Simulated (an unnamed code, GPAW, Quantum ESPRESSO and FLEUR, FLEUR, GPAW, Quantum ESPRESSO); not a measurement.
# Do the unnamed code, GPAW, Quantum ESPRESSO and FLEUR agree on the magnetism of Gd (Gadolinium)?

Aim: run the same typed orders of Gd (Gadolinium) in the unnamed code, GPAW, Quantum ESPRESSO and FLEUR, with one cell, functional, mesh and smearing, and see how far moments and energies hang on the program.

Program: unnamed code, GPAW, Quantum ESPRESSO and FLEUR. Level of theory: PBE with U = 6 eV on Gd, collinear spins, no spin–orbit coupling, Fermi–Dirac smearing of 0.05 eV. Results are calculated unless marked as measured.

### 1. The starting structure

The structure is hexagonal, space group P6_3/mmc (No. 194). Conventional cell: a = 3.636 Å, b = 3.636 Å, c = 5.783 Å, α = 90.00°, β = 90.00°, γ = 120.00°. Gd has 12 Gd at 3.57 to 3.64 Å nearest.

As a file:

```cif
data_structure
_symmetry_space_group_name_H-M 'P6_3/mmc'
_symmetry_Int_Tables_number 194
_cell_length_a 3.6360
_cell_length_b 3.6360
_cell_length_c 5.7826
_cell_angle_alpha 90.000
_cell_angle_beta 90.000
_cell_angle_gamma 120.000
_cell_volume 66.21
loop_
_atom_site_label
_atom_site_type_symbol
_atom_site_symmetry_multiplicity
_atom_site_Wyckoff_symbol
_atom_site_fract_x
_atom_site_fract_y
_atom_site_fract_z
_atom_site_occupancy
Gd1 Gd 2 c 0.33333 0.66667 0.25000 1
```

### 2. Parallel start in the unnamed code

Plane waves with its own PAW files (soft_1, U on ortho-atomic projectors), which freeze the core. Its search for a lower state at the end was switched off for all its runs here.

input.yaml reads:

```yaml
crystal:
  lattice:
    - [3.636, 0.0, 0.0]
    - [-1.818, 3.1488683682, 0.0]
    - [0.0, 0.0, 5.7826]
  atoms:
    - { symbol: Gd, position: [0.3333333333, 0.6666666667, 0.25], spin: 7.0 }
    - { symbol: Gd, position: [0.6666666667, 0.3333333333, 0.75], spin: 7.0 }
magnetization:
  spin_polarized: true
kpoints:
  mp_grid: { grid: [10, 10, 6] }
hamiltonian:
  xc: pbe
  hubbard:
    sites: [{ species: Gd, l: f, u_eff: 6.0 }]
    projectors: ortho-atomic
  pseudopotentials: { kind: paw, paw: { folder: soft_1 } }
scf:
  occupations: { method: fermi_dirac, width: 0.05 }
  lower_state_search: "off"
checkpoint:
  write: ground.run
  compress: false
  write_wavefunctions: false
  write_every: 100000
output:
  write_density: true
  write_potential: true
  elf: true
  volumetric_format: npy
```

On the command line:

```bash
> dft run input.yaml --threads 4 --pin off --max-ram 8192MiB --backend cpu --events-out ev --progress --plain --runs-dir out
```

Numbers of over 12 decimals in the logs are rounded to 6 here.

The log of the run:

```text
Engine: dft, x86_64-unknown-linux-gnu
Pseudopotentials: kind: paw
Pseudopotential: Gd, paw, valence charge 18, recommended cutoff 420 eV (normal), soft_1/Gd.paw
Functional definition: PBE
  parameter kappa = 0.804
  parameter beta = 0.066725
  exchange = pbe_x(kappa = kappa, mu = beta*pi^2/3)
  correlation = pbe_c(beta = beta)
Crystal: 2 atoms, lattice volume = 66.207 Å³
Basis set: ecut = 420 eV, 1291 PW (Γ)
Bands: 30, of which v1, the nominal top of the filled ones, is band 18 counted from 1 (17 counted from 0)
Symmetry: 24 space group operations
Space group: P63/mmc (ITA 194), of the structure as read, at distance tolerance 4.0e-5 Å
Magnetic group: BNS 194.263 (UNI 1493), of the structure as read, at distance tolerance 4.0e-5 Å
k-points: 56 of 600
Non-local potential: Gd, projectors of the file, l = 0: 3, l = 1: 2, l = 2: 2, l = 3: 3
PAW form: soft (Blöchl's): semilocal exchange-correlation on the pseudo side does not see the compensation charge
PAW one-centre angular grid: Gd, 590 points (default); XC on 64 Gauss nodes
Initial density: superposition of atomic densities (chi_scale 0.1, normalization cell)
Starting moments: Σ|m| = 14 μB on 2 of 2 sites
Initial wavefunctions: pseudopotential atomic-orbital guess
Functional: x = pbe(κ = 0.804, μ = 0.219515), c = pbe(β = 0.066725)
SCF iter   1: F=—  HF=-18660.387136 eV  |F-HF|=—  |Δ(HF+E_count)|=         —  Δρ=2.96e-1 (↑2.22e-1 ↓2.96e-1)  dr2=3.15e0  dr2_m=4.07e1  M=16.205 μB ∫|m|=16.205 μB  β_m=1.00  ethr=3.10e-3  ⟨swp⟩=5.5  Hψ=11920  notcnv=0
[...]
SCF converged after 12 iterations
Magnetization: 15.5497 μB (25.7749 up, 10.2251 down)
Absolute magnetization: 15.5497 μB (∫|ρ↑−ρ↓|, with the PAW one-centre terms)
Spin contamination: 0.0141 ħ² per cell (⟨S²⟩ above its minimum at these occupations)
Per-site moments (μB) at R_I (Å): [(7.472530, 1.473869), (7.472530, 1.473869)]
Free energy (F): -18665.172196 eV
Harris-Foulkes:  -18665.172196 eV  (|F-HF|=2.88e-8)
Internal energy: -18665.159538 eV  (E = F + TS)
E sigma→0 (E₀):  -18665.165867 eV
Entropy (-TS):   -0.012658 eV (-6.329 meV/atom)
Fermi energy:    12.161512 eV
--- Per-component energies (eV) ---
  E_band       = -123.397886
  E_kinetic    = 714.784401
  E_local      = -4449.020357  (includes V_loc(G=0)·N_el)
  E_nonlocal   = 893.474375
  E_hartree    = 1817.554260
  E_xc         = -432.870353
  E_vxc        = -434.605006  (∫ρ·V_xc dr)
  E_hubbard    = 0.077559  (on-site DFT+U / exact-exchange correction)
  E_vhub       = -41.836367  (the Hubbard potential's part of the band-sum identity)
  E_paw        = -13013.030135  (= ΣΔE_a)
  E_vpaw       = -441.307819  (= ΣTr[D̂ρ^β])
  E_aug_tail   = 0.000001  (compensation charges beyond the density's cutoff)
  E_ewald      = -4196.129290
  E_smearing   = -0.012658  (= −TS)
  E_closure    = 0.000000  (closes the sum)
  Σ components = -18665.172196   (vs F -18665.172196, Δ=0.00e0)
--- Band table (eV; the first three rows and the last of 112) ---
  k-point 0 ↑: bands = [... 14 lower, 3.8097, 3.8247, 3.8247, 3.8285, 3.8653, 3.8653, 3.8900, 3.8950, ... 8 higher]
  k-point 1 ↑: bands = [... 14 lower, 3.8132, 3.8263, 3.8305, 3.8305, 3.8724, 3.8724, 3.8904, 3.8947, ... 8 higher]
  k-point 2 ↑: bands = [... 14 lower, 3.7949, 3.8182, 3.8543, 3.8543, 3.8782, 3.8782, 3.8913, 3.8938, ... 8 higher]
  k-point 55 ↓: bands = [... 14 lower, 14.7930, 14.7930, 15.0454, 15.0454, 15.1293, 15.1293, 15.1976, 15.1976, ... 8 higher]
Occupation matrices written to <dir>
```

The job ended after 8.7 s (4 threads of Intel Xeon Platinum 8259CL at 2.50GHz (Skylake/Cascade Lake), shared host; peak memory 0.54 GiB; 20 s of CPU time).

The column dr2 measures how far the density is from self-consistency, as an energy; F and HF (Harris–Foulkes) agree once it is small.

Site moment by atom:

```tsv
atom	site moment (μB)
Gd1	7.47
Gd2	7.47
```

The run ends ferromagnetic, with a net moment of 15.5 μB a cell.

### 3. Parallel start in GPAW

Plane waves with the program's own PAW setups, which fix its choice of frozen core and projectors.

order1.py reads:

```python
import json
import numpy as np
from ase import Atoms
from ase.parallel import paropen, parprint
from gpaw import GPAW

atoms = Atoms(['Gd', 'Gd'],
    cell=[[3.636, 0.0, 0.0],
         [-1.818, 3.14886837, 0.0],
         [0.0, 0.0, 5.7826]],
    scaled_positions=[[0.33333333, 0.66666667, 0.25],
         [0.66666667, 0.33333333, 0.75]],
    pbc=True,
    magmoms=[7.0, 7.0])
atoms.calc = GPAW(mode={'name': 'pw', 'ecut': 700},
    xc='PBE',
    kpts={'size': (10, 10, 6), 'gamma': True},
    occupations={'name': 'fermi-dirac', 'width': 0.05},
    convergence={'density': 1e-05, 'energy': 1e-05},
    maxiter=200,
    setups={'Gd': ':f,6.0'},
    symmetry={'tolerance': 1e-4},
    txt='order1.txt')
e = atoms.get_potential_energy(force_consistent=True)
res = {'free_energy': e, 'energy_sigma0': atoms.get_potential_energy(), 'fermi_energy': atoms.calc.get_fermi_level()}
res['moments'] = atoms.get_magnetic_moments().tolist()
res['total'] = atoms.get_magnetic_moment()
parprint('site moments (muB):', np.round(res['moments'], 3))
parprint(f"total moment: {res['total']:.3f} muB")
parprint(f'free energy: {e:.6f} eV')
atoms.calc.write('order1.gpw')
with paropen('results.json', 'w') as f:
    json.dump(res, f)
```

On the command line:

```bash
> OMP_NUM_THREADS=1 mpirun -n 4 gpaw python order1.py > order1.log
```

The log of the run:

```text
site moments (muB): [7.131 7.131]
total moment: 15.527 muB
free energy: -27.399380 eV

--- order1.txt ---
Input parameters:
  mode=PW(ecut=700),
  convergence={'density': 1e-05, 'energy': 1e-05},
  kpts=MonkhorstPack(size=(10, 10, 6), gamma=True),
  maxiter=200,
  occupations=Occupations(name='fermi-dirac', width=0.05),
  setups={'Gd': ':f,6.0'},
  symmetry=Symmetry(tolerance=0.0001),
  xc=XC(name='PBE')

Diagonalizing LCAO Hamiltonian
Converting LCAO to pw mode

           Gd

        Gd

Atoms  # Å, Bohr magnetons
|   | symbol |         x |        y |        z |    initial magnetic moments |
|---|--------|-----------|----------|----------|-----------------------------|
| 0 |     Gd | -0.000000 | 2.099246 | 1.445650 | ( 0.0000,  0.0000,  7.0000) |
| 1 |     Gd |  1.818000 | 1.049623 | 4.336950 | ( 0.0000,  0.0000,  7.0000) |

Number of symmetries: 12

BZ-sampling:
  Number of BZ points: 600
  Number of IBZ points: 72

  Monkhorst-Pack size: [10, 10, 6]
  Monkhorst-Pack shift: [0.05, 0.05, 0.083333]

Plane wave coefficients: 2805
Cutoff: 700.0 eV

Spin-components: 2 (collinear spins)
Bands:           34
Projectors:      16
Spin-degeneracy: 1
Datatype:        complex128

Parallelization:
  kpt:    4
  domain: 1
  band:   1

Density:
  Valence electrons: 36.0
  Components: 2
  Grid points: [24 24 36]
  Charge: 0.0  # |e|

Potential:
  Grid points: [24 24 36]

[... setups left out ...]
Reference energy: -613403.147850  # eV

convergence criteria:
- Maximum integral of absolute [dens]ity change: 1e-05 electrons / valence electron
- Maximum [total energy] change in last 3 cyles: 1e-05 eV / valence electron
[...]
|iter:  12|  -27.393075c| -6.93 | -4.31 | +15.5266|
|iter:  13|  -27.393073c| -7.05 | -4.64 | +15.5266|
|iter:  14|  -27.393073c| -8.32c| -5.25c| +15.5265|

Converged in 14 steps
Energy contributions relative to reference atoms: (reference = -613403.147850)

Energy contributions:
  Kinetic:          75.070270
  Coulomb:         -65.247883
  Zero:             -0.993675
  External:          0.000000
  Xc:              -36.215478
  Entropy:          -0.012615
  Spinorbit:         0.000000
  ----------------------------
  Free energy:     -27.399380
  Extrapolated:    -27.393073

dipole moment: (-0.000000, -0.000000, -0.000001)  # |e|*Ang

Total magnetic moment: (0.000000, 0.000000, 15.526511)

Local magnetic moments
|        x |        y |        z |
|----------|----------|----------|
| 0.000000 | 0.000000 | 7.131001 |  # Gd   0
| 0.000000 | 0.000000 | 7.131001 |  # Gd   1

Fermi level: 8.758
Eigenvalues  # (at kpt = [0.000, 0.000, 0.000])
| band index |      eig [eV] | occ [0-1] |      eig [eV] | occ [0-1] |
|------------|---------------|-----------|---------------|-----------|
|          0 |       -36.751 |     1.000 |       -33.485 |     1.000 |
|        ... |               |           |               |           |
|          9 |         0.829 |     1.000 |         7.269 |     1.000 |
|         10 |         0.837 |     1.000 |        10.534 |     0.000 |
|         11 |         0.868 |     1.000 |        10.995 |     0.000 |
|         12 |         0.868 |     1.000 |        10.995 |     0.000 |
[...]
|         22 |         3.597 |     1.000 |        12.062 |     0.000 |
|         23 |         6.167 |     1.000 |        12.401 |     0.000 |
|         24 |         9.688 |     0.000 |        12.414 |     0.000 |
|        ... |               |           |               |           |
|         33 |        13.327 |     0.000 |        14.714 |     0.000 |

No gap
No difference between direct/indirect transitions
```

Hardware: 4 MPI ranks of Intel Xeon Platinum 8488C (Sapphire Rapids), shared host.

Spin moment in the augmentation sphere by atom:

```tsv
atom	spin moment in the augmentation sphere (μB)
Gd1	7.13
Gd2	7.13
```

The run ends ferromagnetic, with a net moment of 15.5 μB a cell, -0.023 μB from the unnamed code.

### 4. Quantum ESPRESSO (plane waves, pseudopotentials)

Plane waves with published pseudopotentials, named in the input.

pw.in reads:

```
&CONTROL
  calculation = 'scf'
  prefix = 'pwscf'
  outdir = './tmp'
  pseudo_dir = './pseudo'
  disk_io = 'nowf'
/
&SYSTEM
  ibrav = 0
  celldm(1) = 8
  nat = 2
  ntyp = 1
  ecutwfc = 50
  ecutrho = 400
  nbnd = 32
  occupations = 'smearing'
  smearing = 'fd'
  degauss = 0.00367493
  nspin = 2
  starting_magnetization(1) = 0.3889
/
&ELECTRONS
  conv_thr = 4d-09
  electron_maxstep = 150
  mixing_beta = 0.3
/
ATOMIC_SPECIES
Gd    157.2500 Gd.paw.z_18.atompaw.wentzcovitch.v1.2.upf
CELL_PARAMETERS alat
   0.8588805236424    0.0000000000000    0.0000000000000
  -0.4294402618212    0.7438123522994    0.0000000000000
   0.0000000000000    0.0000000000000    1.3659412860326
ATOMIC_POSITIONS crystal
Gd      0.3333333333    0.6666666667    0.2500000000
Gd      0.6666666667    0.3333333333    0.7500000000
K_POINTS automatic
10 10 6 0 0 0
HUBBARD {atomic}
U Gd-4f 6.0000
```

On the command line:

```bash
> OMP_NUM_THREADS=1 mpirun -n 8 pw.x -nk 8 -in pw.in > pw.out
```

The log of the run:

```text
Program PWSCF v.7.5 starts
     [... lines left out ...]
     number of atoms/cell      =            2
     [... lines left out ...]
     number of electrons       =        36.00
     number of Kohn-Sham states=           32
     kinetic-energy cutoff     =      50.0000  Ry
     charge density cutoff     =     400.0000  Ry
     scf convergence threshold =      4.0E-09
     [... lines left out ...]
     24 Sym. Ops., with inversion, found (12 have fractional translation)
     [... lines left out ...]
     number of k points=    56  Fermi-Dirac smearing, width (Ry)=  0.0037
     [... lines left out ...]
     iteration # 12     ecut=    50.00 Ry     beta= 0.30
     [... lines left out ...]
     Magnetic moment per site  (integrated on atomic sphere of radius R)
     atom   1 (R=0.348)  charge= 16.4893  magn=  7.4716
     atom   2 (R=0.348)  charge= 16.4893  magn=  7.4716
     [... lines left out ...]
     Tr[ns(  1)] (up, down, total) =   7.01099  0.00563  7.01662
     [... lines left out ...]
     Tr[ns(  2)] (up, down, total) =   7.01099  0.00563  7.01662
     [... lines left out ...]
     the Fermi energy is    12.3122 ev
!    total energy              =   -1367.99413876 Ry
     [... lines left out ...]
     estimated scf accuracy    <          1.7E-09 Ry
     smearing contrib. (-TS)   =      -0.00092836 Ry
     [... lines left out ...]
     total magnetization       =    15.54 Bohr mag/cell
     absolute magnetization    =    15.54 Bohr mag/cell
     convergence has been achieved in  12 iterations
   JOB DONE.
```

Spin moment in the atom's sphere by atom:

```tsv
atom	spin moment in the atom's sphere (μB)
Gd1	7.47
Gd2	7.47
```

The run ends ferromagnetic, with a net moment of 15.5 μB a cell, -0.007 μB from the unnamed code.

(Part 1 of 2 ends here.)

[Logs and program files are shortened in this print: banners, set-up blocks, solver, clock and traceback lines can be left out without a mark of their own.]

[Logs are printed without paths, hosts, clocks, repeated set-up lines and the standing remarks that a program may print on its own settings, such as how far it seeks lower states.]

[Hosts, paths, dates, database ids (printed as entryN), source tags and the programs' standing remarks are cut or masked in the printed files.]

[Where a cell is said to come from a database of computed structures, the database is the Materials Project.]
